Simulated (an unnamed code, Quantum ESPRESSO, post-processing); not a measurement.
# Zn chain with a O atom on top of one atom: ballistic transmission, part 4 of 4

How well does the junction conduct in the ballistic limit? It is: Zn chain with a O atom on top of one atom.

Quantum ESPRESSO 7.5; plane-wave DFT, PBE, GBRV ultrasoft pseudopotentials; cross-check by the unnamed code with PAW datasets.

So far. Step 2 (Ground state): The run needed 21 iterations to bring the estimated error under 1e-07 Ry; the largest force on any atom, held or free, is 3.49 eV/Å. Step 3 (Transmission with pwcond.x): At no point does T exceed the number of channels.

## (5) Cross-check with the unnamed code

As a check, the same structure is run in the unnamed code.

Level of this step: plane-wave DFT, PBE, unnamed-code PAW (unnamed code).

Input file input.yaml:

```yaml
crystal:
  lattice:
    - [7.5, 0.0, 0.0]
    - [0.0, 7.5, 0.0]
    - [0.0, 0.0, 33.8]
  atoms:
    - { symbol: Zn, position: [0.5, 0.5, 0.0] }
    - { symbol: Zn, position: [0.5, 0.5, 0.0769230769] }
    - { symbol: Zn, position: [0.5, 0.5, 0.1538461538] }
    - { symbol: Zn, position: [0.5, 0.5, 0.2307692308] }
    - { symbol: Zn, position: [0.5, 0.5, 0.3076923077] }
    - { symbol: Zn, position: [0.5, 0.5, 0.3846153846] }
    - { symbol: Zn, position: [0.5, 0.5, 0.4615384615] }
    - { symbol: O, position: [0.719853333, 0.5, 0.4615384615] }
    - { symbol: Zn, position: [0.5, 0.5, 0.5384615385] }
    - { symbol: Zn, position: [0.5, 0.5, 0.6153846154] }
    - { symbol: Zn, position: [0.5, 0.5, 0.6923076923] }
    - { symbol: Zn, position: [0.5, 0.5, 0.7692307692] }
    - { symbol: Zn, position: [0.5, 0.5, 0.8461538462] }
    - { symbol: Zn, position: [0.5, 0.5, 0.9230769231] }
kpoints:
  mp_grid: { grid: [1, 1, 4] }
hamiltonian:
  xc: pbe
scf:
  occupations: { method: fermi_dirac, width: 0.1 }
  convergence: { dr2_threshold: 1.0e-08 }
output:
  transmission:
    leads: [[0, 1]]
    e_range: [-2.0, 2.0]
    de: 0.05
    kmesh: [1, 1]
    reduced_basis: true
  write_potential: true
  write_density: true
  volumetric_format: npy
  elf: true
```

On the command line:

```bash
> dft run input.yaml --threads 4 --pin off --max-ram 8192MiB --backend cpu --events-out ev --progress --plain --runs-dir out
```

Numbers of over 12 decimals in the logs are rounded to 6 here.

The log of the run:

```text
Engine: dft, aarch64-unknown-linux-gnu
Pseudopotentials: kind: paw
Pseudopotential: Zn, paw, valence charge 12, recommended cutoff 420 eV (normal), Zn.paw
Pseudopotential: O, paw, valence charge 6, recommended cutoff 420 eV (normal), O.paw
Functional definition: PBE
  parameter kappa = 0.804
  parameter beta = 0.066725
  exchange = pbe_x(kappa = kappa, mu = beta*pi^2/3)
  correlation = pbe_c(beta = beta)
Crystal: 14 atoms, lattice volume = 1901.250 Å³
Basis set: ecut = 420 eV, 37201 PW (Γ)
Bands: 98, of which v1, the nominal top of the filled ones, is band 81 counted from 1 (80 counted from 0)
Symmetry: 4 space group operations
Space group: Pmm2 (ITA 25), of the structure as read, at distance tolerance 1.2e-4 Å
k-points: 3 of 4
Non-local potential: Zn, projectors of the file, l = 0: 2, l = 1: 2, l = 2: 3, l = 3: 1
Non-local potential: O, projectors of the file, l = 0: 2, l = 1: 2, l = 2: 1
PAW form: soft (Blöchl's): semilocal exchange-correlation on the pseudo side does not see the compensation charge
PAW one-centre angular grid: Zn, 590 points (default); XC on 64 Gauss nodes
PAW one-centre angular grid: O, 110 points (default); XC on 64 Gauss nodes
Initial density: superposition of atomic densities (neutral atoms: chi_scale 0, normalization atom), corrected by the library's trained network
Initial wavefunctions: pseudopotential atomic-orbital guess
Functional: x = pbe(κ = 0.804, μ = 0.219515), c = pbe(β = 0.066725)
SCF iter   1: F=—  HF=-43700.873628 eV  |F-HF|=—  |Δ(HF+E_count)|=         —  Δρ=7.57e-3  dr2=7.54e0  ethr=1.77e-3  ⟨swp⟩=15.0  Hψ=1721  notcnv=0
preconditioner: auto → LDOS  [metal: Δε(μ)=0.175 eV  Ē_g=8.062 eV  σ=0.100 eV  W_gap=0.41  n_scr=174 (ndim 8)  ℏωp=10.8 eV  f_vac=0.703  D(μ)=2.67/eV (n_scr^D=4)  β→1.0]
SCF iter   2: F=—  HF=-43700.620443 eV  |F-HF|=—  |Δ(HF+E_count)|=   2.53e-1  Δρ=1.59e-2  dr2=1.91e1  ethr=1.77e-3  ⟨swp⟩=4.0  Hψ=664  notcnv=0  recentre
SCF iter   3: F=—  HF=-43700.425256 eV  |F-HF|=—  |Δ(HF+E_count)|=   1.95e-1  Δρ=5.15e-3  dr2=3.27e0  ethr=1.77e-3  ⟨swp⟩=3.3  Hψ=501  notcnv=0
SCF iter   4: F=—  HF=-43700.195299 eV  |F-HF|=—  |Δ(HF+E_count)|=   2.30e-1  Δρ=1.42e-3  dr2=2.44e-1  ethr=1.77e-3  ⟨swp⟩=2.7  Hψ=352  notcnv=0
SCF iter   5: F=—  HF=-43700.181965 eV  |F-HF|=—  |Δ(HF+E_count)|=   1.33e-2  Δρ=3.82e-4  dr2=1.13e-2  ethr=1.51e-4  ⟨swp⟩=2.0  Hψ=354  notcnv=0
SCF iter   6: F=—  HF=-43700.182749 eV  |F-HF|=—  |Δ(HF+E_count)|=   7.84e-4  Δρ=1.24e-4  dr2=3.41e-3  ethr=6.97e-6  ⟨swp⟩=2.0  Hψ=404  notcnv=0
SCF iter   7: F=—  HF=-43700.182791 eV  |F-HF|=—  |Δ(HF+E_count)|=   4.21e-5  Δρ=1.80e-4  dr2=3.04e-3  ethr=2.11e-6  ⟨swp⟩=2.0  Hψ=305  notcnv=0
SCF iter   8: F=—  HF=-43700.182709 eV  |F-HF|=—  |Δ(HF+E_count)|=   8.22e-5  Δρ=1.02e-4  dr2=9.27e-4  ethr=1.88e-6  ⟨swp⟩=1.0  Hψ=294  notcnv=0
SCF iter   9: F=—  HF=-43700.182669 eV  |F-HF|=—  |Δ(HF+E_count)|=   4.00e-5  Δρ=2.57e-5  dr2=4.53e-5  ethr=5.72e-7  ⟨swp⟩=1.0  Hψ=294  notcnv=0
SCF iter  10: F=—  HF=-43700.182669 eV  |F-HF|=—  |Δ(HF+E_count)|=   3.70e-9  Δρ=3.48e-6  dr2=6.43e-7  ethr=2.79e-8  ⟨swp⟩=2.0  Hψ=303  notcnv=0
SCF iter  11: F=—  HF=-43700.182363 eV  |F-HF|=—  |Δ(HF+E_count)|=   3.06e-4  Δρ=3.21e-6  dr2=7.95e-7  ethr=3.97e-10  ⟨swp⟩=2.0  Hψ=435  notcnv=0
SCF iter  12: F=—  HF=-43700.182363 eV  |F-HF|=—  |Δ(HF+E_count)|=   2.59e-8  Δρ=6.97e-7  dr2=1.06e-8  ethr=3.97e-10  ⟨swp⟩=2.0  Hψ=324  notcnv=0
SCF iter  13: F=-43700.182363 eV  HF=-43700.182363 eV  |F-HF|=3.27e-10  |Δ(HF+E_count)|=   1.62e-9  Δρ=2.20e-7  dr2=1.02e-9  ethr=6.17e-12  ⟨swp⟩=8.0  Hψ=872  notcnv=0
SCF 1 converged in 13 iterations: F = -43700.182363 eV  dr2 = 1.02e-9
  greatest PAW one-centre occupation: 0.987 electrons in one spin orbital (limit 2), on the Zn atom at site 8 (counted from 0), in its partial waves of l = 2
transmission: 43 of 258 steps passed
transmission: 86 of 258 steps passed
[...]
transmission: 258 of 258 steps passed
WARN: The output density's exchange-correlation potential varies sharply where the density is thin. Do not read a vacuum level from v_tot or v_xc, or from such a field of the output density. On a cell that repeats whose density bears no net charge and no dipole along the vacuum's axis use v_es (v_loc + v_h of the components); under efield.dipole_correction with no amplitude use v_es + v_field, which holds any externa [...]
SCF converged after 13 iterations
Free energy (F): -43700.182363 eV
Harris-Foulkes:  -43700.182363 eV  (|F-HF|=3.27e-10)
Internal energy: -43699.943583 eV  (E = F + TS)
E sigma→0 (E₀):  -43700.062973 eV
Entropy (-TS):   -0.238780 eV (-17.056 meV/atom)
Fermi energy:    -1.421495 eV
--- Per-component energies (eV) ---
  E_band       = -1331.474255
  E_kinetic    = 1853.135627
  E_local      = -43284.617921  (includes V_loc(G=0)·N_el)
  E_nonlocal   = 7999.691240
  E_hartree    = 18988.938374
  E_xc         = -1835.524197
  E_vxc        = -735.562868  (∫ρ·V_xc dr)
  E_paw        = -23887.430907  (= ΣΔE_a)
  E_vpaw       = -5141.994610  (= ΣTr[D̂ρ^β])
  E_aug_tail   = -0.002369  (compensation charges beyond the density's cutoff)
  E_ewald      = -3534.133428
  E_smearing   = -0.238780  (= −TS)
  E_closure    = -0.000000  (closes the sum)
  Σ components = -43700.182363   (vs F -43700.182363, Δ=0.00e0)
--- Band table (eV) ---
  k-point 0: bands = [... 77 lower, -2.5798, -2.4993, -2.2876, -1.4074, -1.3129, -1.1380, -1.1366, -0.9753, ... 13 higher]
  k-point 1: bands = [... 77 lower, -2.7203, -2.4993, -2.1797, -1.6082, -1.1392, -1.1380, -1.0618, -0.9753, ... 13 higher]
  k-point 2: bands = [... 77 lower, -2.9121, -2.4993, -2.0816, -1.7301, -1.1380, -1.1375, -0.9754, -0.9729, ... 13 higher]
--- Transmission ---
  basis      : 497 plane waves across, 43 finite elements along
  points     : 1, standing for a mesh of 1 x 1
  energies   : 81 from -2.000000 to 2.000000 eV about the Fermi level, 0.050000 eV apart; the leads are filled to 0.000000 eV, and channels, transmission and decay are at 0.000000 eV
  crystal 0  : Zn1, at the sites [0, 1], period 2.6000 Å, over 31.20 Å; its Hamiltonian steps by up to 10.3 meV
    offset         : up to 0.0000 Å between an atom of the period and one for which it stands
    channels       : 0.000000e0 a spin
    conductance    : none, the energies end too early or step too widely for 300 K: set another output.transmission.e_range or a lower de, or, where they end at an eighth of basis.ecutwfc, a higher one
    slowest decay  : 0.0051 /Å at (0.0000, 0.0000)
  junction   : crystal 0 to crystal 0, -0.60 to 30.60 Å
    transmission   : 0.000000e0 a spin
    error estimate : 0.000000e0 a spin from the reduction of the transverse basis, at the most 6.249882e-5 at 1.900000 eV
    conductance    : none, the energies end too early or step too widely for 300 K: set another output.transmission.e_range or a lower de, or, where they end at an eighth of basis.ecutwfc, a higher one
```

Wall time 47 s (4 threads of Arm Neoverse V2, shared host); peak memory 2.4 GiB.

Numbers from this step:

| Property | Result |
| --- | --- |
| free energy | -43700.1824 eV |
| energy at zero smearing | -43700.0630 eV |
| smearing term TS | 0.2388 eV |
| Fermi energy | -1.421 eV |
| symmetry operations | 4 |
| step of the lead's Hamiltonian over a period | 10.3 meV |

Per spin. Transmission against energy, zero at the Fermi level:

```tsv
energy (eV)	transmission
-2.00	0.971
-1.85	0.946
-1.70	0.904
-1.60	0.864
-1.45	0.778
-1.30	0.664
-1.15	0.533
-1.05	0.449
-0.90	0.347
-0.75	0.286
-0.60	0.270
-0.50	0.286
-0.35	0.355
-0.20	0.496
-0.05	0.731
0.00	0
0.05	0
0.20	0
0.35	0.00308
0.50	6.8e-4
0.60	0.315
0.75	0.599
0.90	0.748
1.05	0.838
1.15	0.879
1.30	0.925
1.45	0.960
1.60	0.990
1.70	1.01
1.85	1.04
2.00	1.08
```

Per spin. Table of open channels by energy, zero at the Fermi level:

```tsv
energy (eV)	open channels
-2.00	1
-1.90	1
-1.80	1
-1.70	1
-1.55	1
-1.45	1
-1.35	1
-1.25	1
-1.15	1
-1.05	1
-0.90	1
-0.80	1
-0.70	1
-0.60	1
-0.50	1
-0.40	1
-0.25	1
-0.15	1
-0.05	1
0.00	0
0.05	0
0.15	0
0.25	2
0.40	2
0.50	2
0.60	3
0.70	3
0.80	3
0.90	3
1.05	3
1.15	3
1.25	3
1.35	3
1.45	3
1.55	3
1.70	3
1.80	3
1.90	4
2.00	4
```

Valence density in the ca plane at fractional y = 0.500, with atoms of Zn and O within 0.2 Å of it. It is the smooth field of the valence electrons, not physical close to the nuclei.

Values in e/Å³, 11 rows by 16 columns, each cell a mean:
```
 0  0  0  0  0  0  0  0  0  0  0  0  0  0  0  0
 0  0  0  0  0  0  0  0  0  0  0  0  0  0  0  0
 0  0  0  0  0  0  0  1  4  0  0  0  0  0  0  0
 0  0  0  0  0  0  0  1  3  0  0  0  0  0  0  0
 3  0  1  3  0  3  1  1  3  0  3  1  0  3  0  1
16  1  6 12  0 15  2  2 15  0 12  6  1 16  1  6
 1  0  1  1  0  1  0  0  1  0  1  1  0  1  0  1
 0  0  0  0  0  0  0  0  0  0  0  0  0  0  0  0
 0  0  0  0  0  0  0  0  0  0  0  0  0  0  0  0
 0  0  0  0  0  0  0  0  0  0  0  0  0  0  0  0
 0  0  0  0  0  0  0  0  0  0  0  0  0  0  0  0
```
Columns run along c (16.0 Å, from fractional 0.22 to 0.70 of the cell), rows up along a (7.5 Å). Atoms in or near the plane, at fractional coordinates: Zn at (0.23, 0.50), Zn at (0.31, 0.50), Zn at (0.38, 0.50), Zn at (0.46, 0.50), O at (0.46, 0.72), Zn at (0.54, 0.50), Zn at (0.62, 0.50), Zn at (0.69, 0.50).

Electrostatic potential energy in the ca plane at fractional y = 0.500, with atoms of Zn and O within 0.2 Å of it. With pseudopotentials it is smooth inside the atoms' cores, unlike the true potential.

Ten even steps from '0' (-42 eV) to '9' (4 eV), each cell a mean:
```
99999999999999999999999999999999999999999999
99999999999999999999999999999999999999999999
99999999999999999999999999999999999999999999
99999999999999999999996799999999999999999999
99999999999999999999940169999999999999999999
88999999999999999999820049999999999999999998
88889988888998888999951279998888999888889988
54688876457888655789864579987557888755688875
10258851015886201488730147873113787310268741
00048730003784000278510026851001686100058720
00148840003885100378510027861002686200168730
32478863236887423688742368885335888532478863
77788887778998877899887789988778898877889887
88899998889999989999999999999889999888899988
99999999999999999999999999999999999999999999
99999999999999999999999999999999999999999999
99999999999999999999999999999999999999999999
99999999999999999999999999999999999999999999
99999999999999999999999999999999999999999999
99999999999999999999999999999999999999999999
```
Columns run along c (16.0 Å, from fractional 0.22 to 0.70 of the cell; values clipped at the 3rd and 97th percentile), rows up along a (7.5 Å). Atoms in or near the plane, at fractional coordinates: Zn at (0.23, 0.50), Zn at (0.31, 0.50), Zn at (0.38, 0.50), Zn at (0.46, 0.50), O at (0.46, 0.72), Zn at (0.54, 0.50), Zn at (0.62, 0.50), Zn at (0.69, 0.50).

## (6) All levels side by side

All levels:

```tsv
step	T at the Fermi level (per spin)	conductance (G0)	r.m.s. T(E) from the first	CPU time of the step (s)	peak memory (GiB)
unnamed code	0	-	0	174.8	2.399
pwcond	0	0	0.1435	-	-
pwcond, changed setting	0	0	0.1522	-	-
```

Per spin. Table of transmission by energy, zero at the Fermi level:

```tsv
energy (eV)	unnamed code	pwcond	pwcond, changed setting
-2.00	0.971	0.960	0.951
-1.90	0.955	0.942	0.933
-1.80	0.934	0.917	0.907
-1.70	0.904	0.883	0.872
-1.60	0.864	0.838	0.825
-1.50	0.810	0.779	0.765
-1.40	0.743	0.707	0.691
-1.20	0.577	0.532	0.513
-1.10	0.490	0.443	0.421
-1.00	0.411	0.362	0.338
-0.90	0.347	0.297	0.269
-0.80	0.301	0.249	0.219
-0.70	0.276	0.218	0.185
-0.60	0.270	0.204	0.168
-0.50	0.286	0.203	0.163
-0.40	0.326	0.213	0.169
-0.30	0.393	0.222	0.175
-0.20	0.496	0.165	0.140
-0.10	0.643	0	0
0.00	0	0	0
0.10	0	2.6e-5	2.3e-5
0.20	0	0.00594	0.00138
0.30	0.0318	5.4e-4	8.5e-4
0.40	0.00101	0.150	0.0594
0.50	6.8e-4	0.395	0.341
0.60	0.315	0.539	0.500
0.70	0.526	0.641	0.610
0.80	0.658	0.717	0.693
0.90	0.748	0.777	0.758
1.00	0.813	0.824	0.809
1.10	0.860	0.862	0.850
1.20	0.896	0.894	0.884
1.40	0.949	0.944	0.936
1.50	0.970	0.965	0.958
1.60	0.990	0.980	0.673
1.70	1.01	1.00	0.998
1.80	1.03	1.03	1.02
1.90	1.05	1.05	1.04
2.00	1.08	1.07	1.06
```

## (7) What came out

```yaml
conductance_by_pwcond_in_doubt: 0 G₀
conductance_by_dft: 0 G₀
```

What this shows: pwcond (PBE, GBRV ultrasoft) gives 0 G₀ and the unnamed code (PAW) 0 G₀ a cell at the Fermi level; both codes find a gap in the lead at the Fermi level, so the value says nothing about the junction. No independent third code was run. In the second code the Fermi level lies in a gap of the lead, so a small shift of that gap decides the value. A band edge of the second code's lead lies within 0.06 eV of the Fermi level, so the channel count there hangs on small shifts and on temperature. The geometry is as built, not relaxed, and the leads are short.

[Logs are printed without paths, hosts, clocks, repeated set-up lines and the standing remarks that a program may print on its own settings, such as how far it seeks lower states.]

[Hosts, paths, dates, database ids (printed as entryN), source tags and the programs' standing remarks are cut or masked in the printed files.]

[Maps of the electrostatic potential energy from the unnamed code leave out the sawtooth potential of an applied field or a dipole correction, so their vacuum need not be flat; planar profiles and work functions include it.]
